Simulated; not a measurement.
# A AlN/MgO heterostructure: alignment and tunnelling

Wanted: offsets, T(E) and decay with thickness for AlN/MgO. The lead is AlN rock salt(001) and the layer set into it MgO rock salt(001), on a common net of side 2.942 Å (+2.2 % and -2.1 % against typed lattice constants near PBE's). Layer spacings come from each crystal relaxed along the normal on that net, and the joins take the mean spacing. The first steps treat the bulk crystals alone. r2SCAN has lattice constants of its own, so the true strain differs.

Main program and level: unnamed code; r2SCAN DFT, plane waves, PAW files, in the first sound run; inputs show where later runs differ.

## (1) Starting point

Symmetry: I4/mmm, No. 139, tetragonal system. The conventional cell has a = 2.942 Å, b = 2.942 Å, c = 4.007 Å, α = 90.00°, β = 90.00°, γ = 90.00°. Nearest to N lie 6 Al at 2.00 to 2.08 Å. Nearest to Al lie 6 N at 2.00 to 2.08 Å. Farther neighbours and most contacts between anions are not listed.

## (2) Relaxing along the normal, strain 0.0223, crystal AlN rock salt(001)

The crystal is held to the common net and relaxed along the normal.

input.yaml

```yaml
crystal:
  lattice:
    - [2.942, 0.0, 0.0]
    - [0.0, 2.942, 0.0]
    - [0.0, 0.0, 4.0065685896]
  atoms:
    - { symbol: "N", position: [0.0, 0.0, 0.0] }
    - { symbol: Al, position: [0.5, 0.5, 0.0] }
    - { symbol: "N", position: [0.5, 0.5, 0.5] }
    - { symbol: Al, position: [0.0, 0.0, 0.5] }
kpoints:
  mp_grid: { grid: [8, 8, 6] }
scf:
  occupations: { method: fixed }
  max_iter: 120
hamiltonian:
  xc: r2scan
output: {}
relax:
  f_tol: 0.01
  max_steps: 40
  cell: { fix: [a, b, angles] }
```

Started as:

```bash
$ dft run input.yaml --threads 4 --pin off --max-ram 8192MiB --backend cpu --events-out ev --progress --plain --runs-dir out
```

Numbers of over 12 decimals in the logs are rounded to 6 here.

The program printed:

```text
Engine: dft, aarch64-unknown-linux-gnu
Pseudopotentials: kind: paw
Pseudopotential: N, paw, valence charge 5, recommended cutoff 500 eV (meta_gga), N.paw
Pseudopotential: Al, paw, valence charge 3, recommended cutoff 500 eV (meta_gga), Al.paw
Functional definition: r2SCAN
  parameter k0 = 0.174
  parameter k1 = 0.065
  parameter a1 = 4.9479
  exchange = r2scan_x(k0 = k0, k1 = k1, a1 = a1)
  correlation = r2scan_c
Crystal: 4 atoms, lattice volume = 34.678 Å³
Basis set: ecut = 500 eV, 887 PW (Γ), exchange–correlation on 96×96×120 points (64 copies of the dense FFT grid, shifted against one another)
Bands: 12, of which v1, the nominal top of the filled ones, is band 8 counted from 1 (7 counted from 0)
Symmetry: 32 space group operations
Space group: I4/mmm (ITA 139), of the structure as read, at distance tolerance 3.3e-5 Å
k-points: 60 of 384
Non-local potential: N, projectors of the file, l = 0: 2, l = 1: 2, l = 2: 1
Non-local potential: Al, projectors of the file, l = 0: 2, l = 1: 2, l = 2: 1
PAW form: soft (Blöchl's): semilocal exchange-correlation on the pseudo side does not see the compensation charge
PAW frozen core: N, regenerated for the run's functional (the file was generated under x = pbe(κ = 0.804, μ = 0.219515), c = pbe(β = 0.066725))
PAW frozen core: Al, regenerated for the run's functional (the file was generated under x = pbe(κ = 0.804, μ = 0.219515), c = pbe(β = 0.066725))
PAW one-centre angular grid: N, 302 points (default); XC on 160 Gauss nodes
PAW one-centre angular grid: Al, 302 points (default); XC on 160 Gauss nodes
Initial density: superposition of atomic densities (neutral atoms: chi_scale 0, normalization atom), corrected by the library's trained network
Initial wavefunctions: pseudopotential atomic-orbital guess
Functional: x = r2scan, c = r2scan; τ floored in thin density (d = 2e-4 eV/Å³)
SCF iter   1: F=—  HF=-1855.953100 eV  |F-HF|=—  |Δ(HF+E_count)|=         —  Δρ=7.72e-3  dr2=2.21e-2  dr2_τ=2.93e-1  ethr=1.77e-3  ⟨swp⟩=5.4  Hψ=4028  notcnv=0  defer=100
preconditioner: auto → none  [insulator: Δε(μ)=4.704 eV  Ē_g=15.269 eV  n_scr=6 (ndim 8)  ℏωp=25.2 eV  f_vac=0.000  ε∞_Penn≈3.7]
SCF iter   2: F=—  HF=-1856.199789 eV  |F-HF|=—  |Δ(HF+E_count)|=   2.47e-1  Δρ=5.36e-3  dr2=5.99e-3  dr2_τ=2.42e-4  ethr=1.38e-4  ⟨swp⟩=2.9  Hψ=1909  notcnv=0  defer=116
SCF iter   3: F=—  HF=-1856.200783 eV  |F-HF|=—  |Δ(HF+E_count)|=   9.94e-4  Δρ=6.97e-4  dr2=1.47e-4  dr2_τ=1.81e-5  ethr=3.74e-5  ⟨swp⟩=3.1  Hψ=1313  notcnv=0  defer=120
SCF iter   4: F=—  HF=-1856.200802 eV  |F-HF|=—  |Δ(HF+E_count)|=   1.92e-5  Δρ=3.21e-4  dr2=4.02e-5  dr2_τ=2.93e-6  ethr=9.21e-7  ⟨swp⟩=2.0  Hψ=1311  notcnv=0  defer=120
SCF iter   5: F=—  HF=-1856.200803 eV  |F-HF|=—  |Δ(HF+E_count)|=   3.91e-7  Δρ=8.29e-5  dr2=2.52e-6  dr2_τ=4.89e-8  ethr=2.51e-7  ⟨swp⟩=2.7  Hψ=1174  notcnv=0  defer=20
SCF iter   6: F=—  HF=-1856.200803 eV  |F-HF|=—  |Δ(HF+E_count)|=   1.60e-7  Δρ=1.69e-5  dr2=1.07e-7  dr2_τ=1.40e-9  ethr=1.57e-8  ⟨swp⟩=2.6  Hψ=1177  notcnv=0  defer=21
SCF iter   7: F=-1856.200803 eV  HF=-1856.200803 eV  |F-HF|=8.09e-11  |Δ(HF+E_count)|=   6.58e-9  Δρ=1.32e-6  dr2=6.41e-10  dr2_τ=1.31e-11  ethr=6.25e-10  ⟨swp⟩=4.0  Hψ=2269  notcnv=0
SCF 1 converged in 7 iterations: F = -1856.200803 eV  dr2 = 6.41e-10
  greatest PAW one-centre occupation: 0.789 electrons in one spin orbital (limit 2), on the N atom at site 2 (counted from 0), in its partial waves of l = 0
relax step   1: F+E_penalty+E_count = -1856.20080288 eV  Δ(F+E_penalty+E_count) = +0.000e0 eV  max|allowed force component| = 4.074e-30 eV/Å  Δτ_max = 0.0000 Å  P = -12.365 GPa  Ω = 34.678 Å³  fix = [a, b, alpha, beta, gamma]  reactions: a -15.078, b -15.078 GPa  (7 SCF iters, dr2 threshold 1.00e-7 eV, accepted)
Crystal: 4 atoms, lattice volume = 34.529 Å³
Initial density: handed on by an earlier stage of this run
Initial wavefunctions: those handed on with the density
iter 1 solved again at ethr=2.56e-6 eV; its pass at ethr=3.10e-3 eV (dr2=4.10e-4 eV) is discarded
SCF iter   1: F=—  HF=-1856.206345 eV  |F-HF|=—  |Δ(HF+E_count)|=         —  Δρ=1.16e-3  dr2=4.25e-4  dr2_τ=2.67e-4  ethr=2.56e-6  ⟨swp⟩=2.5  Hψ=4145  notcnv=0  defer=57
automatic band count: iteration 1 solves 11 bands in place of 12: the levels show a gap, and the empty bands left out lie too high to hold charge; the band table lists the bands solved (type scf.n_extra_bands for more)
preconditioner: auto → none  [insulator: Δε(μ)=4.741 eV  Ē_g=14.795 eV  n_scr=6 (ndim 8)  ℏωp=25.3 eV  f_vac=0.000  ε∞_Penn≈3.9]
SCF iter   2: F=—  HF=-1856.206370 eV  |F-HF|=—  |Δ(HF+E_count)|=   2.48e-5  Δρ=4.19e-4  dr2=3.59e-5  dr2_τ=1.01e-5  ethr=2.56e-6  ⟨swp⟩=2.0  Hψ=1228  notcnv=0  defer=55
SCF iter   3: F=—  HF=-1856.206367 eV  |F-HF|=—  |Δ(HF+E_count)|=   2.96e-6  Δρ=1.54e-4  dr2=6.22e-6  dr2_τ=3.91e-7  ethr=2.24e-7  ⟨swp⟩=2.3  Hψ=1139  notcnv=0
SCF iter   4: F=-1856.206367 eV  HF=-1856.206367 eV  |F-HF|=5.30e-8  |Δ(HF+E_count)|=   4.74e-7  Δρ=2.38e-5  dr2=1.14e-7  dr2_τ=9.48e-9  ethr=2.50e-9  ⟨swp⟩=2.7  Hψ=2649  notcnv=0
SCF 2 converged in 4 iterations: F = -1856.206367 eV  dr2 = 1.14e-7
  greatest PAW one-centre occupation: 0.790 electrons in one spin orbital (limit 2), on the N atom at site 2 (counted from 0), in its partial waves of l = 0
relax step   2: F+E_penalty+E_count = -1856.20636669 eV  Δ(F+E_penalty+E_count) = -5.564e-3 eV  max|allowed force component| = 2.034e-31 eV/Å  Δτ_max = 0.0000 Å  P = -11.222 GPa  Ω = 34.529 Å³  energy of the carried Pulay correction = +2.385e-5 eV  fix = [a, b, alpha, beta, gamma]  reactions: a -14.375, b -14.375 GPa  (4 SCF iters, dr2 threshold 4.00e-7 eV, accepted)
Crystal: 4 atoms, lattice volume = 34.165 Å³
Basis set: ecut = 500 eV, 855 PW (Γ), exchange–correlation on 96×96×120 points (64 copies of the dense FFT grid, shifted against one another)
iter 1 solved again at ethr=1.61e-5 eV; its pass at ethr=3.10e-3 eV (dr2=2.58e-3 eV) is discarded
SCF iter   1: F=—  HF=-1856.211554 eV  |F-HF|=—  |Δ(HF+E_count)|=         —  Δρ=2.93e-3  dr2=2.66e-3  dr2_τ=1.64e-3  ethr=1.61e-5  ⟨swp⟩=1.6  Hψ=4306  notcnv=0  defer=52
automatic band count: iteration 1 solves 11 bands in place of 12: the levels show a gap, and the empty bands left out lie too high to hold charge; the band table lists the bands solved (type scf.n_extra_bands for more)
preconditioner: auto → none  [insulator: Δε(μ)=4.793 eV  Ē_g=14.923 eV  n_scr=6 (ndim 8)  ℏωp=25.4 eV  f_vac=0.000  ε∞_Penn≈3.9]
SCF iter   2: F=—  HF=-1856.211650 eV  |F-HF|=—  |Δ(HF+E_count)|=   9.59e-5  Δρ=1.05e-3  dr2=2.18e-4  dr2_τ=6.36e-5  ethr=1.61e-5  ⟨swp⟩=2.1  Hψ=1239  notcnv=0  defer=60
SCF iter   3: F=—  HF=-1856.211624 eV  |F-HF|=—  |Δ(HF+E_count)|=   2.56e-5  Δρ=3.84e-4  dr2=3.78e-5  dr2_τ=2.43e-6  ethr=1.37e-6  ⟨swp⟩=2.3  Hψ=1140  notcnv=0  defer=19
SCF iter   4: F=—  HF=-1856.211621 eV  |F-HF|=—  |Δ(HF+E_count)|=   3.20e-6  Δρ=5.79e-5  dr2=6.55e-7  dr2_τ=5.58e-8  ethr=2.36e-7  ⟨swp⟩=2.7  Hψ=1175  notcnv=0  defer=24
SCF iter   5: F=-1856.211621 eV  HF=-1856.211621 eV  |F-HF|=2.60e-8  |Δ(HF+E_count)|=   5.58e-8  Δρ=1.16e-5  dr2=4.77e-8  dr2_τ=2.97e-9  ethr=2.50e-9  ⟨swp⟩=4.0  Hψ=2308  notcnv=0
SCF 3 converged in 5 iterations: F = -1856.211621 eV  dr2 = 4.77e-8
relax step   3: F+E_penalty+E_count = -1856.21162119 eV  Δ(F+E_penalty+E_count) = -5.254e-3 eV  max|allowed force component| = 1.363e-29 eV/Å  Δτ_max = 0.0000 Å  P = -8.261 GPa  Ω = 34.165 Å³  energy of the carried Pulay correction = +8.228e-5 eV  fix = [a, b, alpha, beta, gamma]  reactions: a -12.616, b -12.616 GPa  (5 SCF iters, dr2 threshold 4.00e-7 eV, accepted)
[...]
relax step   4: F+E_penalty+E_count = -1856.21165646 eV  Δ(F+E_penalty+E_count) = -3.527e-5 eV  max|allowed force component| = 2.157e-31 eV/Å  Δτ_max = 0.0000 Å  P = -8.519 GPa  Ω = 34.196 Å³  energy of the carried Pulay correction = +7.736e-5 eV  fix = [a, b, alpha, beta, gamma]  reactions: a -12.767, b -12.767 GPa  (3 SCF iters, dr2 threshold 4.00e-7 eV, accepted)
Initial wavefunctions: pseudopotential atomic-orbital guess (no wavefunctions were taken with the density)
iter 1 solved again at ethr=2.35e-8 eV; its pass at ethr=3.10e-3 eV (dr2=3.76e-6 eV) is discarded
SCF iter   1: F=—  HF=-1856.211573 eV  |F-HF|=—  |Δ(HF+E_count)|=         —  Δρ=4.15e-5  dr2=2.85e-7  dr2_τ=6.25e-8  ethr=2.35e-8  ⟨swp⟩=3.0  Hψ=6003  notcnv=0  defer=106
preconditioner: auto → none  [insulator: Δε(μ)=4.763 eV  Ē_g=15.418 eV  n_scr=6 (ndim 8)  ℏωp=25.4 eV  f_vac=0.000  ε∞_Penn≈3.7]
SCF iter   2: F=—  HF=-1856.211572 eV  |F-HF|=—  |Δ(HF+E_count)|=   6.18e-7  Δρ=1.96e-5  dr2=5.05e-8  dr2_τ=5.23e-9  ethr=1.78e-9  ⟨swp⟩=2.0  Hψ=1127  notcnv=0  defer=49
SCF iter   3: F=—  HF=-1856.211572 eV  |F-HF|=—  |Δ(HF+E_count)|=   1.77e-8  Δρ=6.71e-6  dr2=1.36e-8  dr2_τ=3.32e-9  ethr=3.16e-10  ⟨swp⟩=2.1  Hψ=1176  notcnv=0  defer=49
SCF iter   4: F=—  HF=-1856.211572 eV  |F-HF|=—  |Δ(HF+E_count)|=   3.25e-9  Δρ=9.99e-7  dr2=1.10e-10  dr2_τ=2.16e-11  ethr=8.53e-11  ⟨swp⟩=2.1  Hψ=1095  notcnv=0  defer=49
SCF iter   5: F=-1856.211572 eV  HF=-1856.211572 eV  |F-HF|=3.18e-12  |Δ(HF+E_count)|=  1.40e-10  Δρ=1.29e-7  dr2=5.48e-12  dr2_τ=6.52e-13  ethr=1.00e-12  ⟨swp⟩=4.0  Hψ=2398  notcnv=0
SCF 5 converged in 5 iterations: F = -1856.211572 eV  dr2 = 5.48e-12
relax step   5: F+E_penalty+E_count = -1856.21157215 eV  Δ(F+E_penalty+E_count) = +8.431e-5 eV  max|allowed force component| = 1.972e-30 eV/Å  Δτ_max = 0.0000 Å  P = -8.517 GPa  Ω = 34.196 Å³  fix = [a, b, alpha, beta, gamma]  reactions: a -12.765, b -12.765 GPa  stress off target by 2.26e-2 GPa on what of the cell is left free  SCF on the basis re-selected at this cell (its energy is not comparable with the rows above)  (5 SCF iters)
basis re-selected at this cell: Δ(F+E_penalty+E_count) = +8.431e-5 eV, ΔP = +0.001 GPa vs the last step (what re-selecting the basis moved, of the pressure what is left beyond the Pulay correction that the steps carried, after the strain that the cell walked since its last selection, with what the two solves' SCF thresholds leave and, on support functions, any second-order correction that the steps lacked; it is no m [...]
SCF converged after 5 iterations
Free energy (F): -1856.211572 eV
Harris-Foulkes:  -1856.211572 eV  (|F-HF|=3.18e-12)
Internal energy: -1856.211572 eV  (E = F + TS)
E sigma→0 (E₀):  -1856.211572 eV
Fermi energy:    10.688216 eV
--- Per-component energies (eV) ---
  E_band       = 64.482204
  E_kinetic    = 325.056427
  E_local      = -347.756362  (includes V_loc(G=0)·N_el)
  E_nonlocal   = 105.605447
  E_hartree    = 127.832941
  E_xc         = -199.450140
  E_vxc        = -241.014544  (∫ρ·V_xc dr)
  E_paw        = -1203.856127  (= ΣΔE_a)
  E_vpaw       = -45.968535  (= ΣTr[D̂ρ^β])
  E_aug_tail   = 0.000033  (compensation charges beyond the density's cutoff)
  E_vtau       = 12.893906  (kinetic-family band-sum trace: ∫τ·v_τ [+ j·A + Jᵃ·Aᵃ] dr)
  E_ewald      = -663.464446
  E_core_change = -0.179345  (= ΣΔE_core)
  E_smearing   = -0.000000  (= −TS)
  E_closure    = 0.000000  (closes the sum)
  Σ components = -1856.211572   (vs F -1856.211572, Δ=0.00e0)
--- Forces (eV/Å), atoms counted from 1 ---
  atom   1  N     -0.00000000     0.00000000     0.00000000
  atom   2  Al     0.00000000     0.00000000     0.00000000
  atom   3  N      0.00000000     0.00000000    -0.00000000
  atom   4  Al     0.00000000     0.00000000     0.00000000
  max |Σ_I F_I| component: 2.60e-30 eV/Å
--- Stress (GPa, compression-positive) ---
      -12.764721       0.000000       0.000000
        0.000000     -12.764721       0.000000
        0.000000       0.000000      -0.022599
  P = ⅓ Tr σ = -8.5173 GPa (-85.173 kbar)
--- Relaxed structure (4 steps of the walk, 4 accepted, 1 SCFs on fresh bases) ---
  F+E_penalty+E_count = -1856.21157215 eV   max|allowed force component| = 1.972e-30 eV/Å   (the final SCF, on the basis selected at the relaxed cell)
  cell:  # Å, volume = 34.1959 Å³
    - [2.942, 0, 0.0]
    - [0, 2.942, 0.0]
    - [0.0, 0.0, 3.950830]
  atoms:
    - { symbol: N, position: [0, 0, 0.0] }
    - { symbol: Al, position: [0.5, 0.5, 0.0] }
    - { symbol: N, position: [0.5, 0.5, 0.5] }
    - { symbol: Al, position: [0, 0, 0.5] }
```

Elapsed: 4 s, on 4 threads of Arm Neoverse V2, shared host; peak memory 0.39 GiB; 13 s of CPU time.

Step by step:

```tsv
step	energy less that of the first step (eV)	largest force component (eV/Å)	pressure (GPa)	volume (Å³)
1	0.0000	0.0000	-12.36	34.68
2	-0.0056	0.0000	-11.22	34.53
3	-0.0108	0.0000	-8.26	34.17
4	-0.0109	0.0000	-8.52	34.20
5*	-0.0108	0.0000	-8.52	34.20
```

Relaxation steps marked * repeat the geometry before them on a plane-wave basis chosen anew for their cell, so energy and pressure can jump there.

Forces are held to the 32 operations that the run works with; a distortion that breaks them can't arise in this run.

```tsv
conventional cell, symmetrised	before	after	change
a (Å)	2.942	2.942	+0.0 %
b (Å)	2.942	2.942	+0.0 %
c (Å)	4.007	3.951	-1.4 %
volume (Å³/atom)	8.67	8.55	-1.4 %
```

The relaxed structure:

```xyz
4
Lattice="2.9420 0.0000 0.0000 0.0000 2.9420 0.0000 0.0000 0.0000 3.9508" Properties=species:S:1:pos:R:3 pbc="T T T"
N     0.0000    0.0000    0.0000
Al    1.4710    1.4710    0.0000
N     1.4710    1.4710    1.9754
Al    0.0000    0.0000    1.9754
```

Numbers from this step:

```yaml
free_energy: -1856.2116 eV
fermi_energy: 10.69 eV
pressure: -8.517 GPa
```

## (3) Band edges, strain 0.0223, crystal AlN rock salt(001)

The band edges of this cell are searched, off the mesh as well.

Changes to input.yaml since step 2:

```diff
@@ -4,3 +4,3 @@
     - [0.0, 2.942, 0.0]
-    - [0.0, 0.0, 4.0065685896]
+    - [0.0, 0.0, 3.9508304641]
   atoms:
@@ -12,2 +12,3 @@
   mp_grid: { grid: [8, 8, 6] }
+  band_path: { path: [VBM, CBM], npoints: 24 }
 scf:
@@ -17,6 +18,7 @@
   xc: r2scan
-output: {}
-relax:
-  f_tol: 0.01
-  max_steps: 40
-  cell: { fix: [a, b, angles] }
+output:
+  eigenvalues: true
+checkpoint:
+  write: AlN.run
+  compress: false
+  write_wavefunctions: false
```

The program printed:

```text
[...]
Crystal: 4 atoms, lattice volume = 34.196 Å³
Basis set: ecut = 500 eV, 855 PW (Γ), exchange–correlation on 96×96×120 points (64 copies of the dense FFT grid, shifted against one another)
Bands: 12, of which v1, the nominal top of the filled ones, is band 8 counted from 1 (7 counted from 0)
Symmetry: 32 space group operations
[...]
k-points: 60 of 384
[...]
SCF iter   1: F=—  HF=-1855.959646 eV  |F-HF|=—  |Δ(HF+E_count)|=         —  Δρ=7.66e-3  dr2=2.11e-2  dr2_τ=3.06e-1  ethr=1.77e-3  ⟨swp⟩=5.4  Hψ=4031  notcnv=0  defer=96
[...]
SCF iter   7: F=-1856.211572 eV  HF=-1856.211572 eV  |F-HF|=1.83e-10  |Δ(HF+E_count)|=  4.13e-10  Δρ=1.45e-6  dr2=7.81e-10  dr2_τ=1.42e-11  ethr=6.25e-10  ⟨swp⟩=4.6  Hψ=3152  notcnv=0
SCF 1 converged in 7 iterations: F = -1856.211572 eV  dr2 = 7.81e-10
[...]
NSCF: frozen V_eff on 40 k-points
[...]
SCF converged after 7 iterations
Free energy (F): -1856.211572 eV
[...]
Internal energy: -1856.211572 eV  (E = F + TS)
E sigma→0 (E₀):  -1856.211572 eV
Fermi energy:    10.688200 eV
[...]
--- Band table (eV; the first three rows and the last of 60) ---
  k-point 0: bands = [... 4 lower, 7.5011, 10.2752, 10.6882, 10.6882, 15.4516, 16.3050, 16.4843, 23.1592]
  k-point 1: bands = [... 4 lower, 7.6591, 9.6136, 10.3852, 10.3852, 15.9603, 16.5712, 17.1287, 22.5395]
  k-point 2: bands = [... 4 lower, 8.1181, 8.1799, 9.6562, 9.6562, 17.3212, 17.3665, 18.3747, 20.4595]
  k-point 59: bands = [... 4 lower, 5.0227, 5.0227, 6.3581, 6.3581, 19.4792, 19.4792, 22.3166, 22.3166]
```

Elapsed: 2 s, on 4 threads; peak memory 0.35 GiB.

Numbers from this step:

| Item | Value |
| --- | --- |
| gap on the k-mesh | 4.763 eV |
| gap on path | 4.763 eV, by band count; negative where bands overlap |
| edge places on path | 0, 0 1/A along the path |

Levels at VBM (eV): -7.29, -3.19, -3.19, -0.41, 0.00, 0.00, 4.76, 5.62, 5.80.

The searched edges give 4.76 eV, as on the mesh.

[end of part 1 of 5]

[Logs are printed without paths, hosts, clocks, repeated set-up lines and the standing remarks that a program may print on its own settings, such as how far it seeks lower states.]

[Hosts, paths, dates, database ids (printed as entryN), source tags and the programs' standing remarks are cut or masked in the printed files.]
